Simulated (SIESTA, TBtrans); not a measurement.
# Transport through 1 layer of Al in Ir(111), on the host's in-plane sites, first of a series, part 3 of 3

How does the conductance change along a series of junctions, the first being 1 layer of Al in Ir(111), on the host's in-plane sites? The current runs along the third cell vector; the first and last atoms are layers of the leads.

SIESTA 5.4.2 and TBtrans 5.4.2; PBE, numerical atomic orbitals (DZP), PseudoDojo norm-conserving files converted to PSML; Green functions with half-infinite leads (the session's first sound run).

So far, conductance (G₀): step 4 (transmission at zero bias, 15 atoms, case layers 1) 0.426; step 6 (2 layers of Al in Ir(111), on the host's in-plane sites, case …) 0.698; step 8 (3 layers of Al in Ir(111), on the host's in-plane sites, case …) 0.545.

## 9. Self-consistent junction, 0 V, 18 atoms, case layers 4

This step: PBE, numerical atomic orbitals (DZP), PseudoDojo norm-conserving files converted to PSML; periodic run of the junction (SIESTA 5.4.2).

System of this step: 4 layers of Al in Ir(111), on the host's in-plane sites. The cell holds 18 atoms: 14 Ir and 4 Al. Its edges and angles: a = 2.737 Å, b = 2.737 Å, c = 41.449 Å, α = 90.0°, β = 90.0°, γ = 60.0°. Regions: left electrode layer, 3 atoms (3 Ir); scattering region, 12 atoms (8 Ir and 4 Al); right electrode layer, 3 atoms (3 Ir). The structure's axis is c.

Changed here: layers 4.

Contents of DEV.fdf:

```
SystemLabel DEV
NumberOfAtoms 18
NumberOfSpecies 2
%block ChemicalSpeciesLabel
  1 77 Ir
  2 13 Al
%endblock ChemicalSpeciesLabel
LatticeConstant 1.0 Ang
%block LatticeVectors
  2.736503 0.000000 0.000000
  1.368252 2.369881 0.000000
  0.000000 0.000000 41.448510
%endblock LatticeVectors
AtomicCoordinatesFormat Ang
%block AtomicCoordinatesAndAtomicSpecies
  0.000000 0.000000 1.117173 1
  1.368252 0.789960 3.351518 1
  2.736503 1.579921 5.585864 1
  0.000000 0.000000 7.820209 1
  1.368252 0.789960 10.054555 1
  2.736503 1.579921 12.288900 1
  0.000000 0.000000 14.677032 2
  1.368252 0.789960 17.218950 2
  2.736503 1.579921 19.760868 2
  0.000000 0.000000 22.302786 2
  1.368252 0.789960 24.690918 1
  2.736503 1.579921 26.925264 1
  0.000000 0.000000 29.159609 1
  1.368252 0.789960 31.393955 1
  2.736503 1.579921 33.628300 1
  0.000000 0.000000 35.862646 1
  1.368252 0.789960 38.096991 1
  2.736503 1.579921 40.331337 1
%endblock AtomicCoordinatesAndAtomicSpecies
XC.Functional GGA
XC.Authors PBE
PAO.BasisSize DZP
PAO.EnergyShift 0.01 Ry
PAO.SplitNorm 0.15
Mesh.Cutoff 300 Ry
ElectronicTemperature 300 K
Spin non-polarized
MaxSCFIterations 200
SCF.MustConverge true
SCF.DM.Tolerance 0.0001
SCF.H.Tolerance 0.001 eV
SCF.Mixer.Method Pulay
SCF.Mixer.Weight 0.05
SCF.Mixer.History 10
WriteMullikenPop 1
%block kgrid.MonkhorstPack
  10 0 0 0.0
  0 10 0 0.0
  0 0 2 0.0
%endblock kgrid.MonkhorstPack
%block TS.Elecs
  Left
  Right
%endblock TS.Elecs
%block TS.Elec.Left
  HS ELEC.TSHS
  DM-init bulk
  chemical-potential Left
  semi-inf-direction -A3
  electrode-position 1
  bulk true
  Eta 0.0001 eV
  Out-of-core true
  tbt.Out-of-core false
%endblock TS.Elec.Left
%block TS.Elec.Right
  HS ELEC.TSHS
  DM-init bulk
  chemical-potential Right
  semi-inf-direction +A3
  electrode-position end -1
  bulk true
  Eta 0.0001 eV
  Out-of-core true
  tbt.Out-of-core false
%endblock TS.Elec.Right
%block TS.ChemPots
  Left
  Right
%endblock TS.ChemPots
%block TS.ChemPot.Left
  mu V/2
  contour.eq
    begin
      C-Left
      T-Left
    end
%endblock TS.ChemPot.Left
%block TS.Contour.C-Left
  part circle
  from -120.0 eV + V/2 to -10 kT + V/2
  points 40
  method g-legendre
%endblock TS.Contour.C-Left
%block TS.Contour.T-Left
  part tail
  from prev to inf
  points 10
  method g-fermi
%endblock TS.Contour.T-Left
%block TS.ChemPot.Right
  mu -V/2
  contour.eq
    begin
      C-Right
      T-Right
    end
%endblock TS.ChemPot.Right
%block TS.Contour.C-Right
  part circle
  from -120.0 eV - V/2 to -10 kT - V/2
  points 40
  method g-legendre
%endblock TS.Contour.C-Right
%block TS.Contour.T-Right
  part tail
  from prev to inf
  points 10
  method g-fermi
%endblock TS.Contour.T-Right
TS.Elecs.Neglect.Principal true
TS.Contours.Eq.Pole 2.5 eV
%block TS.Contours.nEq
  neq
%endblock TS.Contours.nEq
%block TS.Contour.nEq.neq
  part line
  from -|V|/2 - 5 kT to |V|/2 + 5 kT
  delta 0.02 eV
  method mid-rule
%endblock TS.Contour.nEq.neq
Diag.ParallelOverK true
SaveElectrostaticPotential true
DM.UseSaveDM true
SolutionMethod diagon
TS.HS.Save true
```

Run with:

```bash
OMP_NUM_THREADS=1 mpirun -n 4 siesta DEV.fdf > s3.scf0.out
```

What it wrote:

```text
[...]
initatomlists: Number of atoms, orbitals, and projectors:     18   318   520
siesta: k-grid: Number of k-points = 116
Attempting to read DM from file... Failed...
InitMesh: MESH = 30 x 30 x 432 = 388800
[...]
iscf     Eharris(eV)        E_KS(eV)     FreeEng(eV)     dDmax    Ef(eV) dHmax(eV)
[...]
scf:   37   -44106.718107   -44106.718107   -44106.750635  0.000057 -2.169821  0.001323
   scf:   38   -44106.718105   -44106.718106   -44106.750635  0.000026 -2.169845  0.001279
   scf:   39   -44106.718107   -44106.718107   -44106.750635  0.000016 -2.169863  0.001046
   scf:   40   -44106.718108   -44106.718107   -44106.750635  0.000023 -2.169902  0.000937
[...]
SCF Convergence by DM+H criterion
max |DM_out - DM_in|         :     0.0000227623
max |H_out - H_in|      (eV) :     0.0009374541
SCF cycle converged after 40 iterations
siesta:         Total =  -44106.718107
siesta:         Fermi =      -2.169902
Job completed
```

Run time: 3.8 min. Hardware: 4 MPI ranks of Arm Neoverse V1, shared host; peak memory 1.2 GiB.

Counted from each run's Fermi level, the end layer's on-site energies lie 0.011 eV from those of the bulk electrode, a small step on average. The largest force on an atom between the electrode layers is 1.5 eV/Å, so this geometry lies well off its minimum at this level.

## 10. Transmission at zero bias, 18 atoms, case layers 4

This step: PBE, numerical atomic orbitals (DZP), PseudoDojo norm-conserving files converted to PSML; Hamiltonian of the periodic cell between leads' self-energies (TBtrans 5.4.2).

Contents of TBT.fdf:

```
TS.Voltage 0 eV
TBT.HS DEV.TSHS
%block TBT.k
  18 0 0 0.0
  0 18 0 0.0
  0 0 1 0.0
%endblock TBT.k
%block TBT.Contour.line
  from -1.02 eV to 1.02 eV
  delta 0.04 eV
  method mid-rule
%endblock TBT.Contour.line
TBT.T.Bulk true
TBT.DOS.Gf true
TBT.T.Eig 0
TBT.Elecs.Eta 0.0001 eV
%include DEV.fdf
```

Run with:

```bash
OMP_NUM_THREADS=1 mpirun -n 4 tbtrans TBT.fdf > s3.tbt0.out
```

What it wrote:

```text
[set-up: chosen lines alone; mixer, timer, moment and ruler lines and repeats of a warning are left out throughout]
                           *  WELCOME TO TBtrans  *
reinit: Reading from file TBT.fdf
reinit: System Label: DEV
tbt: Number of transport k-points = 164
tbt: Electronic temperature (reference)             =  300.0000 K
tbt: No applied bias
tbt:           >> Electrodes <<
tbt: >> Left
tbt:   Chemical shift                               =    0.000000 eV
tbt:   Electronic temperature                       =  300.000000 K
[...]
tbt:   Electronic temperature                       =  300.000000 K
tbt:   Electrode self-energy imaginary Eta          =  0.1000E-03 eV
ts:              >> TBtrans contour <<
 Left principal cell is perfect!
 Right principal cell is perfect!
Region (12): [A]-device
  [ 4 -- 15 ]
  [ 1 -- 3 ]
  [ 4 -- 5 ]
  [ 16 -- 18 ]
  [ 14 -- 15 ]
Region (5): [TRI] device region
tbt: [memory] sum of electrode and sparse: 10.103 MB
tbt: Estimated file size of DEV.TBT.nc: 10.253 MB
[...]
Currents (ensure entire Fermi function window):
Left -> Right, V [V] / I [A]:  0.00000     V /  0.00000     A
Left -> Right, V [V] / P [W]:  0.00000     V /  0.00000     W
```

Run time: 62 s. Hardware: 4 MPI ranks; peak memory 0.23 GiB.

One spin. Table of transmission by energy, zero at the Fermi level:

| energy (eV) | transmission |
| --- | --- |
| -1.000 | 0.445 |
| -0.960 | 0.457 |
| -0.880 | 0.458 |
| -0.840 | 0.460 |
| -0.800 | 0.490 |
| -0.720 | 0.493 |
| -0.680 | 0.492 |
| -0.640 | 0.496 |
| -0.560 | 0.515 |
| -0.520 | 0.534 |
| -0.440 | 0.490 |
| -0.400 | 0.507 |
| -0.360 | 0.537 |
| -0.320 | 0.652 |
| -0.280 | 0.618 |
| -0.240 | 0.597 |
| -0.200 | 0.619 |
| -0.160 | 0.633 |
| -0.120 | 0.630 |
| -0.080 | 0.572 |
| -0.040 | 0.564 |
| 0.000 | 0.571 |
| 0.040 | 0.601 |
| 0.080 | 0.625 |
| 0.120 | 0.647 |
| 0.200 | 0.696 |
| 0.240 | 0.713 |
| 0.280 | 0.698 |
| 0.360 | 0.709 |
| 0.400 | 0.716 |
| 0.440 | 0.748 |
| 0.480 | 0.775 |
| 0.520 | 0.748 |
| 0.560 | 0.766 |
| 0.640 | 0.788 |
| 0.680 | 0.787 |
| 0.720 | 0.785 |
| 0.800 | 0.781 |
| 0.840 | 0.746 |
| 0.880 | 0.710 |
| 0.960 | 0.672 |
| 1.000 | 0.662 |

The conductance is 0.583 G0, 37 % over that of the case layers 1. Per area that is a resistance of 0.00144 Ω µm², or 0.928 fΩ m² once the contact resistance of the lead's 1.650 channels (thermal mean) is taken off.

## 11. Self-consistent junction, 0 V, 18 atoms, case layers 5

This step: PBE, numerical atomic orbitals (DZP), PseudoDojo norm-conserving files converted to PSML; periodic run of the junction (SIESTA 5.4.2).

System of this step: 5 layers of Al in Ir(111), on the host's in-plane sites. The cell holds 18 atoms: 13 Ir and 5 Al. Cell: a = 2.737 Å, b = 2.737 Å, c = 41.756 Å, α = 90.0°, β = 90.0°, γ = 60.0°. Regions: left electrode layer, 3 atoms (3 Ir); scattering region, 12 atoms (7 Ir and 5 Al); right electrode layer, 3 atoms (3 Ir). The structure's axis is c.

Changed here: layers 5.

DEV.fdf: that of step 9 with these lines changed.

```diff
@@ -11,3 +11,3 @@
   1.368252 2.369881 0.000000
-  0.000000 0.000000 41.448510
+  0.000000 0.000000 41.756082
 %endblock LatticeVectors
@@ -25,10 +25,10 @@
   0.000000 0.000000 22.302786 2
-  1.368252 0.789960 24.690918 1
-  2.736503 1.579921 26.925264 1
-  0.000000 0.000000 29.159609 1
-  1.368252 0.789960 31.393955 1
-  2.736503 1.579921 33.628300 1
-  0.000000 0.000000 35.862646 1
-  1.368252 0.789960 38.096991 1
-  2.736503 1.579921 40.331337 1
+  1.368252 0.789960 24.844704 2
+  2.736503 1.579921 27.232836 1
+  0.000000 0.000000 29.467182 1
+  1.368252 0.789960 31.701527 1
+  2.736503 1.579921 33.935873 1
+  0.000000 0.000000 36.170218 1
+  1.368252 0.789960 38.404564 1
+  2.736503 1.579921 40.638909 1
 %endblock AtomicCoordinatesAndAtomicSpecies
```

Run with:

```bash
OMP_NUM_THREADS=1 mpirun -n 4 siesta DEV.fdf > s4.scf0.out
```

What it wrote:

```text
[...]
initatomlists: Number of atoms, orbitals, and projectors:     18   312   506
siesta: k-grid: Number of k-points = 116
Attempting to read DM from file... Failed...
InitMesh: MESH = 30 x 30 x 450 = 405000
[...]
iscf     Eharris(eV)        E_KS(eV)     FreeEng(eV)     dDmax    Ef(eV) dHmax(eV)
[...]
scf:   38   -41037.260729   -41037.260731   -41037.288378  0.000031 -2.368321  0.001268
   scf:   39   -41037.260732   -41037.260732   -41037.288378  0.000015 -2.368316  0.001248
   scf:   40   -41037.260731   -41037.260731   -41037.288378  0.000021 -2.368366  0.001037
   scf:   41   -41037.260734   -41037.260733   -41037.288378  0.000032 -2.368419  0.000930
[...]
SCF Convergence by DM+H criterion
max |DM_out - DM_in|         :     0.0000323383
max |H_out - H_in|      (eV) :     0.0009303714
SCF cycle converged after 41 iterations
siesta:         Total =  -41037.260733
siesta:         Fermi =      -2.368419
Job completed
```

It took 3.7 min on 4 MPI ranks; peak memory 1.2 GiB.

Counted from each run's Fermi level, the end layer's on-site energies lie 0.018 eV from those of the bulk electrode, a small step on average. The largest force on an atom between the electrode layers is 1.4 eV/Å, so this geometry lies well off its minimum at this level.

## 12. T(E) at 0 V, 18 atoms, case layers 5

This step: PBE, numerical atomic orbitals (DZP), PseudoDojo norm-conserving files converted to PSML; Hamiltonian of the periodic cell between leads' self-energies (TBtrans 5.4.2).

TBT.fdf is that of step 10.

Run with:

```bash
OMP_NUM_THREADS=1 mpirun -n 4 tbtrans TBT.fdf > s4.tbt0.out
```

What it wrote:

```text
[set-up: chosen lines alone; mixer, timer, moment and ruler lines and repeats of a warning are left out throughout]
                           *  WELCOME TO TBtrans  *
reinit: Reading from file TBT.fdf
reinit: System Label: DEV
tbt: Number of transport k-points = 164
tbt: Electronic temperature (reference)             =  300.0000 K
tbt: No applied bias
tbt:           >> Electrodes <<
tbt: >> Left
tbt:   Chemical shift                               =    0.000000 eV
tbt:   Electronic temperature                       =  300.000000 K
[...]
tbt:   Electronic temperature                       =  300.000000 K
tbt:   Electrode self-energy imaginary Eta          =  0.1000E-03 eV
ts:              >> TBtrans contour <<
 Left principal cell is perfect!
 Right principal cell is perfect!
Region (12): [A]-device
  [ 4 -- 15 ]
  [ 1 -- 3 ]
  [ 4 -- 5 ]
  [ 16 -- 18 ]
  [ 14 -- 15 ]
Region (5): [TRI] device region
tbt: [memory] sum of electrode and sparse: 10.191 MB
tbt: Estimated file size of DEV.TBT.nc: 10.061 MB
[...]
Currents (ensure entire Fermi function window):
Left -> Right, V [V] / I [A]:  0.00000     V /  0.00000     A
Left -> Right, V [V] / P [W]:  0.00000     V /  0.00000     W
```

Wall time 62 s (4 MPI ranks); peak memory 0.25 GiB.

One spin. The transmission by energy, zero at the Fermi level:

| energy (eV) | transmission |
| --- | --- |
| -1.000 | 0.502 |
| -0.920 | 0.555 |
| -0.880 | 0.571 |
| -0.800 | 0.639 |
| -0.760 | 0.668 |
| -0.720 | 0.665 |
| -0.640 | 0.589 |
| -0.600 | 0.569 |
| -0.520 | 0.584 |
| -0.440 | 0.562 |
| -0.360 | 0.620 |
| -0.320 | 0.613 |
| -0.280 | 0.622 |
| -0.240 | 0.611 |
| -0.160 | 0.564 |
| -0.120 | 0.579 |
| -0.040 | 0.555 |
| 0.000 | 0.571 |
| 0.040 | 0.600 |
| 0.120 | 0.719 |
| 0.160 | 0.721 |
| 0.200 | 0.726 |
| 0.240 | 0.708 |
| 0.320 | 0.678 |
| 0.360 | 0.697 |
| 0.440 | 0.739 |
| 0.520 | 0.677 |
| 0.600 | 0.697 |
| 0.640 | 0.719 |
| 0.720 | 0.725 |
| 0.760 | 0.733 |
| 0.800 | 0.705 |
| 0.880 | 0.679 |
| 0.920 | 0.658 |
| 1.000 | 0.610 |

The conductance is 0.584 G0, 37 % over that of the case layers 1. Per area that is a resistance of 0.00143 Ω µm², or 0.926 fΩ m² once the contact resistance of the lead's 1.650 channels (thermal mean) is taken off.

## 13. The junction at zero bias, 18 atoms, case layers 6

This step: PBE, numerical atomic orbitals (DZP), PseudoDojo norm-conserving files converted to PSML; periodic run of the junction (SIESTA 5.4.2).

System of this step: 6 layers of Al in Ir(111), on the host's in-plane sites. The cell holds 18 atoms: 12 Ir and 6 Al. Cell: a = 2.737 Å, b = 2.737 Å, c = 42.064 Å, α = 90.0°, β = 90.0°, γ = 60.0°. Regions: left electrode layer, 3 atoms (3 Ir); scattering region, 12 atoms (6 Ir and 6 Al); right electrode layer, 3 atoms (3 Ir). The structure's axis is c.

Changed here: layers 6.

DEV.fdf: that of step 11 with these lines changed.

```diff
@@ -11,3 +11,3 @@
   1.368252 2.369881 0.000000
-  0.000000 0.000000 41.756082
+  0.000000 0.000000 42.063655
 %endblock LatticeVectors
@@ -26,9 +26,9 @@
   1.368252 0.789960 24.844704 2
-  2.736503 1.579921 27.232836 1
-  0.000000 0.000000 29.467182 1
-  1.368252 0.789960 31.701527 1
-  2.736503 1.579921 33.935873 1
-  0.000000 0.000000 36.170218 1
-  1.368252 0.789960 38.404564 1
-  2.736503 1.579921 40.638909 1
+  2.736503 1.579921 27.386622 2
+  0.000000 0.000000 29.774754 1
+  1.368252 0.789960 32.009100 1
+  2.736503 1.579921 34.243445 1
+  0.000000 0.000000 36.477791 1
+  1.368252 0.789960 38.712136 1
+  2.736503 1.579921 40.946482 1
 %endblock AtomicCoordinatesAndAtomicSpecies
```

Run with:

```bash
OMP_NUM_THREADS=1 mpirun -n 4 siesta DEV.fdf > s5.scf0.out
```

What it wrote:

```text
[...]
initatomlists: Number of atoms, orbitals, and projectors:     18   306   492
siesta: k-grid: Number of k-points = 116
Attempting to read DM from file... Failed...
InitMesh: MESH = 30 x 30 x 450 = 405000
[...]
iscf     Eharris(eV)        E_KS(eV)     FreeEng(eV)     dDmax    Ef(eV) dHmax(eV)
[...]
scf:   37   -37967.747901   -37967.747905   -37967.776906  0.000062 -2.581649  0.002482
   scf:   38   -37967.747913   -37967.747909   -37967.776906  0.000074 -2.581747  0.001691
   scf:   39   -37967.747886   -37967.747898   -37967.776907  0.000152 -2.581944  0.001290
   scf:   40   -37967.747903   -37967.747901   -37967.776907  0.000030 -2.581962  0.000934
[...]
SCF Convergence by DM+H criterion
max |DM_out - DM_in|         :     0.0000299290
max |H_out - H_in|      (eV) :     0.0009342601
SCF cycle converged after 40 iterations
siesta:         Total =  -37967.747901
siesta:         Fermi =      -2.581962
Job completed
```

The job ended after 3.7 min (4 MPI ranks; peak memory 1.2 GiB).

Counted from each run's Fermi level, the end layer's on-site energies lie 0.018 eV from those of the bulk electrode, a small step on average. The largest force on an atom between the electrode layers is 1.4 eV/Å, so this geometry lies well off its minimum at this level.

## 14. Transmission at zero bias, 18 atoms, case layers 6

This step: PBE, numerical atomic orbitals (DZP), PseudoDojo norm-conserving files converted to PSML; Hamiltonian of the periodic cell between leads' self-energies (TBtrans 5.4.2).

TBT.fdf is that of step 12.

Run with:

```bash
OMP_NUM_THREADS=1 mpirun -n 4 tbtrans TBT.fdf > s5.tbt0.out
```

What it wrote:

```text
[set-up: chosen lines alone; mixer, timer, moment and ruler lines and repeats of a warning are left out throughout]
                           *  WELCOME TO TBtrans  *
reinit: Reading from file TBT.fdf
reinit: System Label: DEV
tbt: Number of transport k-points = 164
tbt: Electronic temperature (reference)             =  300.0000 K
tbt: No applied bias
tbt:           >> Electrodes <<
tbt: >> Left
tbt:   Chemical shift                               =    0.000000 eV
tbt:   Electronic temperature                       =  300.000000 K
[...]
tbt:   Electronic temperature                       =  300.000000 K
tbt:   Electrode self-energy imaginary Eta          =  0.1000E-03 eV
ts:              >> TBtrans contour <<
 Left principal cell is perfect!
 Right principal cell is perfect!
Region (12): [A]-device
  [ 4 -- 15 ]
  [ 1 -- 3 ]
  [ 4 -- 5 ]
  [ 16 -- 18 ]
  [ 14 -- 15 ]
Region (5): [TRI] device region
tbt: [memory] sum of electrode and sparse: 10.278 MB
tbt: Estimated file size of DEV.TBT.nc: 9.870 MB
[...]
Currents (ensure entire Fermi function window):
Left -> Right, V [V] / I [A]:  0.00000     V /  0.00000     A
Left -> Right, V [V] / P [W]:  0.00000     V /  0.00000     W
```

Elapsed: 61 s, on 4 MPI ranks; peak memory 0.27 GiB.

One spin. The transmission by energy, zero at the Fermi level:

| energy (eV) | transmission |
| --- | --- |
| -1.000 | 0.524 |
| -0.920 | 0.525 |
| -0.880 | 0.553 |
| -0.800 | 0.496 |
| -0.720 | 0.464 |
| -0.600 | 0.496 |
| -0.520 | 0.554 |
| -0.440 | 0.513 |
| -0.320 | 0.533 |
| -0.240 | 0.652 |
| -0.160 | 0.535 |
| -0.040 | 0.527 |
| 0.000 | 0.555 |
| 0.040 | 0.551 |
| 0.160 | 0.551 |
| 0.240 | 0.592 |
| 0.320 | 0.641 |
| 0.440 | 0.700 |
| 0.520 | 0.731 |
| 0.600 | 0.815 |
| 0.640 | 0.839 |
| 0.720 | 0.787 |
| 0.800 | 0.719 |
| 0.920 | 0.692 |
| 1.000 | 0.639 |

The conductance is 0.545 G0, 28 % over that of the case layers 1. Per area that is a resistance of 0.00154 Ω µm², or 1.03 fΩ m² once the contact resistance of the lead's 1.650 channels (thermal mean) is taken off.

## 15. Comparing the runs

The series side by side:

| case | conductance (G₀) |
| --- | --- |
| layers 1 | 0.4258 |
| layers 2 | 0.6982 |
| layers 3 | 0.5452 |
| layers 4 | 0.5833 |
| layers 5 | 0.5840 |
| layers 6 | 0.5451 |

The runs together. Transmission against energy, zero at the Fermi level:

| energy (eV) | layers 1 | layers 2 | layers 3 | layers 4 | layers 5 | layers 6 |
| --- | --- | --- | --- | --- | --- | --- |
| -1.000 | 0.508 | 0.513 | 0.496 | 0.445 | 0.502 | 0.524 |
| -0.920 | 0.495 | 0.523 | 0.555 | 0.444 | 0.555 | 0.525 |
| -0.840 | 0.474 | 0.555 | 0.603 | 0.460 | 0.576 | 0.538 |
| -0.760 | 0.481 | 0.555 | 0.574 | 0.492 | 0.668 | 0.485 |
| -0.680 | 0.447 | 0.533 | 0.550 | 0.492 | 0.628 | 0.434 |
| -0.600 | 0.451 | 0.596 | 0.565 | 0.496 | 0.569 | 0.496 |
| -0.520 | 0.458 | 0.637 | 0.557 | 0.534 | 0.584 | 0.554 |
| -0.440 | 0.406 | 0.621 | 0.525 | 0.490 | 0.562 | 0.513 |
| -0.360 | 0.422 | 0.617 | 0.485 | 0.537 | 0.620 | 0.531 |
| -0.280 | 0.429 | 0.683 | 0.536 | 0.618 | 0.622 | 0.592 |
| -0.200 | 0.461 | 0.663 | 0.498 | 0.619 | 0.600 | 0.570 |
| -0.120 | 0.404 | 0.641 | 0.552 | 0.630 | 0.579 | 0.536 |
| -0.040 | 0.409 | 0.689 | 0.534 | 0.564 | 0.555 | 0.527 |
| 0.000 | 0.421 | 0.704 | 0.542 | 0.571 | 0.571 | 0.555 |
| 0.040 | 0.440 | 0.712 | 0.557 | 0.601 | 0.600 | 0.551 |
| 0.120 | 0.483 | 0.715 | 0.559 | 0.647 | 0.719 | 0.553 |
| 0.200 | 0.528 | 0.732 | 0.623 | 0.696 | 0.726 | 0.572 |
| 0.280 | 0.552 | 0.723 | 0.605 | 0.698 | 0.715 | 0.616 |
| 0.360 | 0.597 | 0.797 | 0.633 | 0.709 | 0.697 | 0.655 |
| 0.440 | 0.636 | 0.822 | 0.700 | 0.748 | 0.739 | 0.700 |
| 0.520 | 0.634 | 0.779 | 0.724 | 0.748 | 0.677 | 0.731 |
| 0.600 | 0.657 | 0.800 | 0.750 | 0.749 | 0.697 | 0.815 |
| 0.680 | 0.730 | 0.782 | 0.761 | 0.787 | 0.729 | 0.816 |
| 0.760 | 0.720 | 0.744 | 0.674 | 0.783 | 0.733 | 0.737 |
| 0.840 | 0.734 | 0.759 | 0.604 | 0.746 | 0.705 | 0.714 |
| 0.920 | 0.768 | 0.736 | 0.599 | 0.691 | 0.658 | 0.692 |
| 1.000 | 0.795 | 0.658 | 0.555 | 0.662 | 0.610 | 0.639 |

## 16. Trend over the series

This step: conductance over a series of junctions (SIESTA post-processed).

The members are gathered to read the trend.

The conductance by layers:

| layers | conductance (G0 = 2e²/h, a cell) |
| --- | --- |
| 1.00 | 0.426 |
| 2.00 | 0.698 |
| 3.00 | 0.545 |
| 4.00 | 0.583 |
| 5.00 | 0.584 |
| 6.00 | 0.545 |

## 17. Summary of results

```json
{
  "conductance, layers 1": "0.426 G₀",
  "conductance, layers 6": "0.545 G₀"
}
```

**Reading.** The conductance goes from 0.426 to 0.545 G0 as the number of layers goes from 1 to 6, not monotonically: its largest value, 0.698 G0, lies at 2 and its least, 0.426 G0, at 1. In the case layers 1 the junction passes 26 % of what the lead's channels allow. The geometry stands as built, unrelaxed; at zero bias the first case bears forces up to 1.8 eV/Å on atoms away from the electrode layers. In the case layers 5 T(E) doesn't run one way near the Fermi level; it lies from 0.56 to 0.66 within 0.08 eV. The transverse mesh and the energy step were not refined, so the conductance is not shown to be converged. The film keeps the host's in-plane lattice and layer stacking, a strained phase that need not be stable. Spin-orbit coupling is left out. Of the session's 22 records, 8 are not shown: repeated electrode runs and relaxations, cycles of the same form as earlier ones, some side tests of settings, or summaries that rest on unsound runs.

[Logs are printed without paths, hosts, clocks, repeated set-up lines and the standing remarks that a program may print on its own settings, such as how far it seeks lower states.]

[Hosts, paths, dates, database ids (printed as entryN), source tags and the programs' standing remarks are cut or masked in the printed files.]

[The hand estimate by Mott's formula is printed only where it lies within 25 % of the full integral.]
